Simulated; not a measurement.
Entries from a set of simulations; values are calculated unless marked as measured.

### Simulated STM of Pd(111)-(√3×√3)R30°-Mn surface alloy

The cell holds 12 atoms: 11 Pd and 1 Mn. Its edges and angles: a = 4.764 Å, b = 4.764 Å, c = 24.038 Å, α = 90.0°, β = 90.0°, γ = 60.0°. Vacuum lies along c.

```yaml
method: plane-wave DFT, LDA, built-in PAW; Tersoff-Hamann images (and 3 further levels or steps)
program: unnamed code
settings_of_one_run: cutoff 420 eV, 18×18×1 k-mesh, Fermi-Dirac occupations, smearing width 0.05 eV, collinear spin, surface Pd(111)-(√3×√3)R30°-Mn surface alloy, biases (-0.1, -0.5, -1, 0.1, 0.5, 1) V, heights (3, 5) Å, starting moments 0 0 0 0 0 0 0 0 0 0 0 3.5 μB
cost: 6 runs, 28 min in all on 8 threads of Arm Neoverse V1, shared host (the runs of this entry)
notes: The run is spin-polarised, with a total moment of 4.24 μB a cell (absolute 5.03). The program’s warnings: xc potential rough in thin density. Windows of 0.1 eV or less hold few states of the mesh, so their images are sensitive to sampling. The in-plane cell was held at the value typed in, not relaxed. Spin-orbit coupling is left out, which matters for the bands of elements this heavy.
work_function: 5.25 eV
filled_states_sample_bias_minus_0p1_v_setpoint_the_mean_density_at_3_a: corrugation 0.23 Å, highest over Pd
filled_states_sample_bias_minus_0p1_v_setpoint_the_mean_density_at_5_a: corrugation 0.082 Å, highest over Pd
filled_states_sample_bias_minus_0p5_v_setpoint_the_mean_density_at_3_a: corrugation 0.27 Å, highest over Pd
filled_states_sample_bias_minus_0p5_v_setpoint_the_mean_density_at_5_a: corrugation 0.095 Å, highest over Pd
filled_states_sample_bias_minus_1_v_setpoint_the_mean_density_at_3_a: corrugation 0.23 Å, highest over Pd
filled_states_sample_bias_minus_1_v_setpoint_the_mean_density_at_5_a: corrugation 0.088 Å, highest over Pd
empty_states_sample_bias_plus_0p1_v_setpoint_the_mean_density_at_3_a: corrugation 0.26 Å, highest over Pd
empty_states_sample_bias_plus_0p1_v_setpoint_the_mean_density_at_5_a: corrugation 0.10 Å, highest over Pd
empty_states_sample_bias_plus_0p5_v_setpoint_the_mean_density_at_3_a: corrugation 0.21 Å, highest over Pd
empty_states_sample_bias_plus_0p5_v_setpoint_the_mean_density_at_5_a: corrugation 0.072 Å, highest over Pd
empty_states_sample_bias_plus_1_v_setpoint_the_mean_density_at_3_a: corrugation 0.22 Å, highest over Pd
empty_states_sample_bias_plus_1_v_setpoint_the_mean_density_at_5_a: corrugation 0.082 Å, highest over Pd
```

The bright spots lie over Pd in the filled states and over Pd in the empty states, with corrugations from 0.072 to 0.27 Å. Between 3 and 5 Å the density falls as exp(−2κz) with κ from 1.13 to 1.28 Å⁻¹, so the current drops by a factor of 9.7 to 13 per ångström.

[Logs are printed without paths, hosts, clocks, repeated set-up lines and the standing remarks that a program may print on its own settings, such as how far it seeks lower states.]

[Hosts, paths, dates, database ids (printed as entryN), source tags and the programs' standing remarks are cut or masked in the printed files.]
